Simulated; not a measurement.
**CaSnBH (built on the sites of a database entry of SrGaSnH): phonons up a ladder of methods**

Aim: how much do the phonons of CaSnBH (built on the sites of a database entry of SrGaSnH) hang on the functional and the potentials, and what does each cost?

Method: DFT PBEsol, scalar-relativistic, plane waves, PAW, in the first sound run; inputs show where later runs differ.

Most raw output is cut from this account.

The structure was built from a prototype and need not be the compound's stable phase.

In doubt: the program warns that the response may not be converged on this k-mesh (steps 5, 7, 9), which bears on the force constants and all frequencies.

## 1. The starting structure

It takes space group P3m1 (No. 156, trigonal). Conventional cell: a = 4.127 Å, b = 4.127 Å, c = 4.779 Å, α = 90.00°, β = 90.00°, γ = 120.00°. Ca has 3 H at 2.40 Å and 3 B at 3.05 Å nearest. Nearest to B lie 1 H at 1.61 Å and 3 Sn at 2.49 Å and 3 Ca at 3.05 Å. Sn has 3 B at 2.49 Å nearest. H has 1 B at 1.61 Å and 3 Ca at 2.40 Å nearest. Farther neighbours are not listed.

## 2. Coarse relaxation

A rough relaxation comes first, because large forces or stress need no tight tolerances yet.

Input file input.yaml:

```yaml
crystal:
  lattice:
    - [4.12697, 0.0, 0.0]
    - [-2.06349, 3.57406, 0.0]
    - [0.0, 0.0, 4.77903]
  atoms:
    - { symbol: Ca, position: [0.0, 0.0, 0.0] }
    - { symbol: B, position: [0.6666666667, 0.3333333333, 0.6006] }
    - { symbol: Sn, position: [0.3333333333, 0.6666666667, 0.4521] }
    - { symbol: H, position: [0.6666666667, 0.3333333333, 0.9366] }
kpoints:
  mp_grid: { grid: [6, 6, 4] }
hamiltonian:
  xc: pbesol
scf:
  occupations: { method: gaussian, width: 0.1 }
output:
  forces: true
  stress: true
  eigenvalues: true
relax:
  adjacent_minimum: "off"
  f_tol: 0.05
  max_steps: 80
  cell: { stress_tol: 0.5 }
```

The run is started by

```console
$ dft run input.yaml --threads 8 --pin off --max-ram 14336MiB --backend cpu --events-out ev --progress --plain --runs-dir out
```

Run time: 3.5 s. Hardware: 8 threads of Arm Neoverse V2, shared host; peak memory 0.44 GiB; 21 s of CPU time.

The steps of the relaxation:

```csv
step,energy less that of the first step (eV),largest force component (eV/Å),pressure (GPa),volume (Å³)
1,0.0000,1.7848,-9.46,70.49
2,-0.6779,1.4683,-2.40,63.43
3,-0.6030,2.1322,7.75,56.91
4,-0.8234,0.4197,-0.55,62.41
5,-0.8302,0.0145,-0.14,62.36
6*,-0.8278,0.0140,-0.17,62.36
```

Relaxation steps marked * repeat the geometry before them on a plane-wave basis chosen anew for their cell, so energy and pressure can jump there. Relaxation step 3 was tried and not accepted.

The run keeps the 6 symmetry operations that it works with, so distortions that break them were not tested.

```csv
"conventional cell, symmetrised",before,after,change
a (Å),4.127,3.864,-6.4 %
b (Å),4.127,3.864,-6.4 %
c (Å),4.779,4.823,+0.9 %
volume (Å³/atom),17.62,15.59,-11.5 %
```

The atoms that moved most (Å, as changes of fractional coordinates times the final cell):

```
atom     dx     dy      dz  length
  B2  0.000  0.000   0.215   0.215
 Ca1  0.000  0.000  -0.172   0.172
  H4  0.000  0.000  -0.133   0.133
 Sn3  0.000  0.000   0.091   0.091
```

The relaxed structure:

```cif
data_structure
_symmetry_space_group_name_H-M 'P 1'
_symmetry_Int_Tables_number 1
_cell_length_a 3.8639
_cell_length_b 3.8639
_cell_length_c 4.8230
_cell_angle_alpha 90.000
_cell_angle_beta 90.000
_cell_angle_gamma 120.000
_cell_volume 62.36
loop_
_atom_site_label
_atom_site_type_symbol
_atom_site_fract_x
_atom_site_fract_y
_atom_site_fract_z
_atom_site_occupancy
Ca1 Ca 0.00000 0.00000 0.96435 1
B2 B 0.66667 0.33333 0.64511 1
Sn3 Sn 0.33333 0.66667 0.47091 1
H4 H 0.66667 0.33333 0.90894 1
```

A gap read on the k-mesh alone can miss the band edges.

Numbers from this step:

- pressure: -0.1727 GPa
- gap on the k-mesh: 1.104 eV
- volume per atom: 15.59 Å³
- direct gap on mesh: 1.899 eV

In this step the volume went from 17.62 to 15.59 Å³/atom.

## 3. Bringing the structure to rest

Harmonic phonons are second derivatives at a point where the forces vanish, and they are wanted at zero stress, so atoms and cell are relaxed first.

Input file input.yaml:

```yaml
crystal:
  lattice:
    - [3.8638633225, 2.7027e-06, 0.0]
    - [-1.9319340019, 3.3462024427, 0.0]
    - [0.0, 0.0, 4.8230369007]
  atoms:
    - { symbol: Ca, position: [0.0, 0.0, -0.0356541738] }
    - { symbol: B, position: [0.6666666667, 0.3333333333, 0.6451121198] }
    - { symbol: Sn, position: [0.3333333333, 0.6666666667, 0.4709052212] }
    - { symbol: H, position: [0.6666666667, 0.3333333333, 0.9089368328] }
kpoints:
  mp_grid: { grid: [9, 9, 6] }
hamiltonian:
  xc: pbesol
scf:
  occupations: { method: gaussian, width: 0.02 }
output:
  forces: true
  stress: true
  eigenvalues: true
relax:
  adjacent_minimum: "off"
  f_tol: 0.005
  max_steps: 80
  cell: { stress_tol: 0.05 }
```

Run time: 5.1 s. Hardware: 8 threads; peak memory 0.5 GiB; 35 s of CPU time.

Step by step:

```csv
step,energy less that of the first step (eV),largest force component (eV/Å),pressure (GPa),volume (Å³)
1,0.0000,0.0169,-0.13,62.36
2,0.0001,0.0581,0.10,62.13
3,-0.0002,0.0086,-0.02,62.28
4,-0.0002,0.0046,0.00,62.27
5*,-0.0001,0.0046,0.00,62.27
```

Relaxation steps marked * repeat the geometry before them on a plane-wave basis chosen anew for their cell, so energy and pressure can jump there. Relaxation step 2 was tried and not accepted.

Forces are held to the 6 operations that the run works with; a distortion that breaks them can't arise in this run.

| conventional cell, symmetrised | before | after | change |
| --- | --- | --- | --- |
| a (Å) | 3.864 | 3.859 | -0.1 % |
| b (Å) | 3.864 | 3.859 | -0.1 % |
| c (Å) | 4.823 | 4.827 | +0.1 % |
| volume (Å³/atom) | 15.59 | 15.57 | -0.1 % |

Final coordinates:

```xyz
4
Lattice="3.8593 0.0000 0.0000 -1.9296 3.3422 0.0000 0.0000 0.0000 4.8274" Properties=species:S:1:pos:R:3 pbc="T T T"
Ca    0.0000    0.0000   -0.1707
B     1.9296    1.1141    3.1135
Sn    0.0000    2.2281    2.2744
H     1.9296    1.1141    4.3860
```

Numbers from this step:

```yaml
pressure: 0.003134 GPa
gap_on_the_k_mesh: 1.094 eV
volume_per_atom: 15.57 Å³
```

In this step the volume went from 15.59 to 15.57 Å³/atom.

## 4. Relaxing to small forces for the phonons

Phonons need a cell at rest on their own settings, so the relaxation is repeated with tight tolerances on forces and stress on the k mesh and occupations of the first response run.

Input file input.yaml:

```yaml
crystal:
  lattice:
    - [3.8592532572, 2.6995e-06, 0.0]
    - [-1.9296289665, 3.3422100106, 0.0]
    - [0.0, 0.0, 4.8274231115]
  atoms:
    - { symbol: Ca, position: [0.0, 0.0, -0.0353582635] }
    - { symbol: B, position: [0.6666666667, 0.3333333333, 0.644959926] }
    - { symbol: Sn, position: [0.3333333333, 0.6666666667, 0.471133893] }
    - { symbol: H, position: [0.6666666667, 0.3333333333, 0.9085644444] }
kpoints:
  mp_grid: { grid: [9, 9, 6] }
hamiltonian:
  xc: pbesol
scf:
  occupations: { method: fixed }
output:
  forces: true
  stress: true
  eigenvalues: true
relax:
  adjacent_minimum: "off"
  f_tol: 0.001
  max_steps: 60
  cell: { stress_tol: 0.01 }
```

The job ended after 5 s (8 threads; peak memory 0.5 GiB).

Little changed from the start: no atom moved by 0.005 Å and no cell edge by 0.1 %.

Numbers from this step:

```yaml
pressure: 0.001785 GPa
gap_on_the_k_mesh: 1.095 eV
```

The largest force component left is 0.48 meV/Å and the pressure is 0.002 GPa, within the tolerances set. The cell now holds 15.57 Å³/atom.

## 5. Phonons at this level, cutoff 420 eV, k-mesh 9×9×6

Phonons at the base level, against which the other rungs are read.

Input file input.yaml:

```yaml
crystal:
  lattice:
    - [3.8593499208, 2.6996e-06, 0.0]
    - [-1.9296772983, 3.3422937237, 0.0]
    - [0.0, 0.0, 4.8270948958]
  atoms:
    - { symbol: Ca, position: [0.0, 0.0, -0.0352868776] }
    - { symbol: B, position: [0.6666666667, 0.3333333333, 0.6448854952] }
    - { symbol: Sn, position: [0.3333333333, 0.6666666667, 0.4711653313] }
    - { symbol: H, position: [0.6666666667, 0.3333333333, 0.9085360509] }
kpoints:
  mp_grid: { grid: [9, 9, 6] }
hamiltonian:
  xc: pbesol
scf:
  occupations: { method: fixed }
output:
  eigenvalues: true
phonons:
  method: dfpt
  dielectric: true
  rigid_motions: translations
```

Run time: 38 s. Hardware: 8 threads; peak memory 0.97 GiB.

This step gave:

| Property | Result |
| --- | --- |
| sum-rule residual before enforcement | 9.58e-5 eV/Å² |
| miss of the charge sum rule | 3.06e-4 e |
| estimated error of the dielectric tensor | 0.04078 |
| estimated error of the Born charges | 0.01545 e |
| point group | 3m |
| highest optical mode at the zone centre (no LO-TO term) | 2000 cm⁻¹ |
| lowest optical zone-centre mode | 172.2 cm⁻¹ |
| mean high-frequency dielectric constant | 11.61 |
| largest Born charge (third of the trace) | 1.942 e |
| mean static dielectric constant | 14.64 |
| top of the zone-centre spectrum with the field | 2021 cm⁻¹ |

Without the LO-TO term. Patterns of degenerate modes are one choice out of their space. The modes at Γ (shares of kinetic energy by element, %):

```csv
mode,frequency (cm⁻¹),symmetry,Ca %,B %,Sn %,H %
1,0.0,acoustic,23,6,70,1
2,0.0,acoustic,23,6,70,1
3,0.0,acoustic,23,6,70,1
4,172.2,E,74,0,26,0
5,172.2,E,74,0,26,0
6,213.3,A1,77,2,21,0
7,382.5,A1,0,84,9,7
8,483.2,E,2,92,5,1
9,483.2,E,2,92,5,1
10,1000.4,E,1,2,0,98
11,1000.4,E,1,2,0,98
12,2000.4,A1,0,8,0,92
```

Displacements in mode 4 (172.2 cm⁻¹), the largest set to 1:
```
Ca1  0.00  1.00  0.00
B2   0.00 -0.01  0.00
Sn3  0.00 -0.34  0.00
H4   0.00  0.45  0.00
```

Displacements in mode 11 (1000.4 cm⁻¹), the largest set to 1:
```
Ca1  0.00 -0.01  0.00
B2   0.00 -0.04  0.00
Sn3  0.00  0.00  0.00
H4   0.02  1.00  0.00
```

Optical modes at the zone centre, without and with the macroscopic field of the longitudinal modes; each column is sorted by frequency, so a row need not hold one and the same mode. Modes with and without the field, by row:

```
rank among optical modes  no field (cm⁻¹)  q along (1, 0, 0) (cm⁻¹)  q along (0, 0, 1) (cm⁻¹)
                       1            172.2                     172.2                     172.2
                       2            172.2                     177.5                     172.2
                       3            213.3                     213.3                     233.5
                       4            382.5                     382.5                     408.3
                       5            483.2                     483.2                     483.2
                       6            483.2                     506.8                     483.2
                       7             1000                      1000                      1000
                       8             1000                      1017                      1000
                       9             2000                      2000                      2022
```

High-frequency dielectric tensor:

```
12.36  0.00  0.00
 0.00 12.36  0.00
 0.00  0.00 10.11
```

Born charge (rows field, columns displacement) (e), principal values of the symmetric part by kind of site:

```csv
atom,atoms with these values,low,middle,high,mean
Ca1,1,1.86,1.86,2.10,1.94
B2,1,-1.64,-1.64,-0.70,-1.33
Sn3,1,-0.25,0.54,0.54,0.28
H4,1,-1.15,-0.76,-0.76,-0.89
```

In full for Sn3:

```
 0.54  0.00  0.00
 0.00  0.54  0.00
 0.00  0.00 -0.25
```

Transverse modes. Lines of the infrared spectrum (strongest = 100):

```
position (cm⁻¹)  label  relative intensity
            172      E                 6.2
            213     A1                  13
            382     A1                  23
            483      E                  70
           1000      E                  93
           2000     A1                 100
```

Acoustic zeros apart, the lowest mode solved is real, 172 cm⁻¹.

The log warns of the k mesh: “the force constants stand on the 9×9×6 k-mesh, whose period is 11.93 times the interband length at k = (0.0000, 0.0000, -0.5000), direct gap 2.541 eV, under 14: take them and everything formed from them as unconverged”.

## 6. Relaxation at the next level, cutoff 420 eV, k-mesh 9×9×6

LDA is the simplest rung. It overbinds, so a smaller cell is to be expected. The cell is relaxed at this level first, starting from the base cell; the level goes from PBEsol, PAW to LDA, PAW.

This step: DFT LDA, scalar-relativistic, plane waves, PAW.

Changes to input.yaml since step 5:

```diff
@@ -13,3 +13,3 @@
 hamiltonian:
-  xc: pbesol
+  xc: lda
 scf:
@@ -17,6 +17,9 @@
 output:
+  forces: true
+  stress: true
   eigenvalues: true
-phonons:
-  method: dfpt
-  dielectric: true
-  rigid_motions: translations
+relax:
+  adjacent_minimum: "off"
+  f_tol: 0.001
+  max_steps: 60
+  cell: { stress_tol: 0.01 }
```

Run time: 9.6 s. Hardware: 8 threads; peak memory 0.5 GiB; 67 s of CPU time.

Relaxation path:

```csv
step,energy less that of the first step (eV),largest force component (eV/Å),pressure (GPa),volume (Å³)
1,0.0000,0.0708,-2.49,62.27
2,0.0281,0.6108,3.08,57.16
3,-0.0155,0.1519,-0.03,60.12
4,-0.0179,0.0618,-0.12,60.08
5,-0.0181,0.0404,0.05,59.96
6,-0.0183,0.0007,0.00,60.01
7*,-0.0173,0.0009,-0.02,60.01
8,-0.0173,0.0002,0.00,60.00
9*,-0.0173,0.0002,0.00,60.00
```

Relaxation steps marked * repeat the geometry before them on a plane-wave basis chosen anew for their cell, so energy and pressure can jump there. Relaxation step 2 was tried and not accepted.

The run keeps the 6 symmetry operations that it works with, so distortions that break them were not tested.

| conventional cell, symmetrised | before | after | change |
| --- | --- | --- | --- |
| a (Å) | 3.859 | 3.821 | -1.0 % |
| b (Å) | 3.859 | 3.821 | -1.0 % |
| c (Å) | 4.827 | 4.745 | -1.7 % |
| volume (Å³/atom) | 15.57 | 15.00 | -3.6 % |

The atoms that moved most (Å, as changes of fractional coordinates times the final cell):

```csv
atom,dx,dy,dz,length
H4,0.000,0.000,0.012,0.012
Sn3,0.000,0.000,-0.009,0.009
```

The relaxed structure:

```xyz
4
Lattice="3.8211 0.0000 0.0000 -1.9106 3.3092 0.0000 0.0000 0.0000 4.7448" Properties=species:S:1:pos:R:3 pbc="T T T"
Ca    0.0000    0.0000   -0.1657
B     1.9106    1.1031    3.0560
Sn    0.0000    2.2061    2.2262
H     1.9106    1.1031    4.3223
```

This step gave:

- pressure: 0.001008 GPa
- gap on the k-mesh: 1.111 eV
- volume per atom: 15.00 Å³
- direct gap on mesh: 1.931 eV

The volume is 15.00 Å³/atom, -3.6 % against the base level.

The cell shrank by 3.6 % in volume. First to last step the energy falls by 0.017 eV, across changes of basis; the largest move, 0.012 Å, is that of H4.

## 7. Phonons at this level, cutoff 420 eV, k-mesh 9×9×6 (run 2)

Phonons at this level's own cell.

Input file input.yaml:

```yaml
crystal:
  lattice:
    - [3.8211052075, 2.6728e-06, 0.0]
    - [-1.9105549185, 3.3091728438, 0.0]
    - [0.0, 0.0, 4.744780912]
  atoms:
    - { symbol: Ca, position: [0.0, 0.0, -0.0349148009] }
    - { symbol: B, position: [0.6666666667, 0.3333333333, 0.6440710064] }
    - { symbol: Sn, position: [0.3333333333, 0.6666666667, 0.4691809313] }
    - { symbol: H, position: [0.6666666667, 0.3333333333, 0.910962863] }
kpoints:
  mp_grid: { grid: [9, 9, 6] }
hamiltonian:
  xc: lda
scf:
  occupations: { method: fixed }
output:
  eigenvalues: true
phonons:
  method: dfpt
  dielectric: true
  rigid_motions: translations
```

Elapsed: 35 s, on 8 threads; peak memory 0.97 GiB; 4.2 min of CPU time.

The highest optical mode at the zone centre (no LO-TO term) is 2027.1 cm⁻¹, +26.7 cm⁻¹ against the base run, at a volume -3.6 % from the base. Acoustic zeros apart, the lowest mode solved is real, 179 cm⁻¹.

The log warns of the k mesh: “the force constants stand on the 9×9×6 k-mesh, whose period is 12.17 times the interband length at k = (0.0000, 0.0000, -0.5000), direct gap 2.725 eV, under 14: take them and everything formed from them as unconverged”.

## 8. Relaxation at the next level, cutoff 420 eV, k-mesh 9×9×6 (run 2)

PBE is the common GGA; it tends to give cells a little large. The cell is relaxed at this level first, starting from the base cell; the level goes from PBEsol, PAW to PBE, PAW.

This step: DFT PBE, scalar-relativistic, plane waves, PAW.

Input file input.yaml:

```yaml
crystal:
  lattice:
    - [3.8593499208, 2.6996e-06, 0.0]
    - [-1.9296772983, 3.3422937237, 0.0]
    - [0.0, 0.0, 4.8270948958]
  atoms:
    - { symbol: Ca, position: [0.0, 0.0, -0.0352868776] }
    - { symbol: B, position: [0.6666666667, 0.3333333333, 0.6448854952] }
    - { symbol: Sn, position: [0.3333333333, 0.6666666667, 0.4711653313] }
    - { symbol: H, position: [0.6666666667, 0.3333333333, 0.9085360509] }
kpoints:
  mp_grid: { grid: [9, 9, 6] }
hamiltonian:
  xc: pbe
scf:
  occupations: { method: fixed }
output:
  forces: true
  stress: true
  eigenvalues: true
relax:
  adjacent_minimum: "off"
  f_tol: 0.001
  max_steps: 60
  cell: { stress_tol: 0.01 }
```

It took 12 s on 8 threads; peak memory 0.5 GiB; 84 s of CPU time.

Relaxation path:

```csv
step,energy less that of the first step (eV),largest force component (eV/Å),pressure (GPa),volume (Å³)
1,0.0000,0.1624,2.73,62.27
2,0.0258,0.5567,-1.90,68.46
3,-0.0057,0.4057,-0.97,65.56
4,-0.0214,0.0850,-0.19,65.26
5,-0.0215,0.1108,0.03,65.16
6,-0.0221,0.0145,0.02,65.03
7,-0.0221,0.0017,0.01,65.04
8,-0.0221,0.0001,0.00,65.04
9*,-0.0237,0.0002,0.02,65.04
10,-0.0237,0.0001,0.00,65.06
11*,-0.0237,0.0001,0.00,65.06
```

Relaxation steps marked * repeat the geometry before them on a plane-wave basis chosen anew for their cell, so energy and pressure can jump there. Relaxation step 2 was tried and not accepted.

The run keeps the 6 symmetry operations that it works with, so distortions that break them were not tested.

```csv
"conventional cell, symmetrised",before,after,change
a (Å),3.859,3.903,+1.1 %
b (Å),3.859,3.903,+1.1 %
c (Å),4.827,4.931,+2.2 %
volume (Å³/atom),15.57,16.26,+4.5 %
```

The atoms that moved most (Å, as changes of fractional coordinates times the final cell):

| atom | dx | dy | dz | length |
| --- | --- | --- | --- | --- |
| H4 | 0.000 | 0.000 | -0.019 | 0.019 |
| B2 | 0.000 | 0.000 | 0.014 | 0.014 |
| Sn3 | 0.000 | 0.000 | 0.012 | 0.012 |
| Ca1 | 0.000 | 0.000 | -0.007 | 0.007 |

The volume is 16.26 Å³/atom, +4.5 % against the base level.

The cell grew by 4.5 % in volume. First to last step the energy falls by 0.024 eV, across changes of basis; the largest move, 0.019 Å, is that of H4.

## 9. Phonons at this level, cutoff 420 eV, k-mesh 9×9×6 (run 3)

Input file input.yaml:

```yaml
crystal:
  lattice:
    - [3.9030943399, 2.7302e-06, 0.0]
    - [-1.9515495344, 3.3801774866, 0.0]
    - [0.0, 0.0, 4.9313329496]
  atoms:
    - { symbol: Ca, position: [0.0, 0.0, -0.0366193697] }
    - { symbol: B, position: [0.6666666667, 0.3333333333, 0.6477090451] }
    - { symbol: Sn, position: [0.3333333333, 0.6666666667, 0.4735665761] }
    - { symbol: H, position: [0.6666666667, 0.3333333333, 0.9046437483] }
kpoints:
  mp_grid: { grid: [9, 9, 6] }
hamiltonian:
  xc: pbe
scf:
  occupations: { method: fixed }
output:
  eigenvalues: true
phonons:
  method: dfpt
  dielectric: true
  rigid_motions: translations
```

It took 41 s on 8 threads; peak memory 1 GiB; 4.9 min of CPU time.

The highest optical mode at the zone centre (no LO-TO term) is 2015.0 cm⁻¹, +14.6 cm⁻¹ against the base run, at a volume +4.5 % from the base. Acoustic zeros apart, the lowest mode solved is real, 163 cm⁻¹.

The log warns of the k mesh: “the force constants stand on the 9×9×6 k-mesh, whose period is 11.75 times the interband length at k = (0.0000, 0.0000, -0.5000), direct gap 2.333 eV, under 14: take them and everything formed from them as unconverged”.

[end of part 1 of 2]

[Logs are printed without paths, hosts, clocks, repeated set-up lines and the standing remarks that a program may print on its own settings, such as how far it seeks lower states.]

[Hosts, paths, dates, database ids (printed as entryN), source tags and the programs' standing remarks are cut or masked in the printed files.]
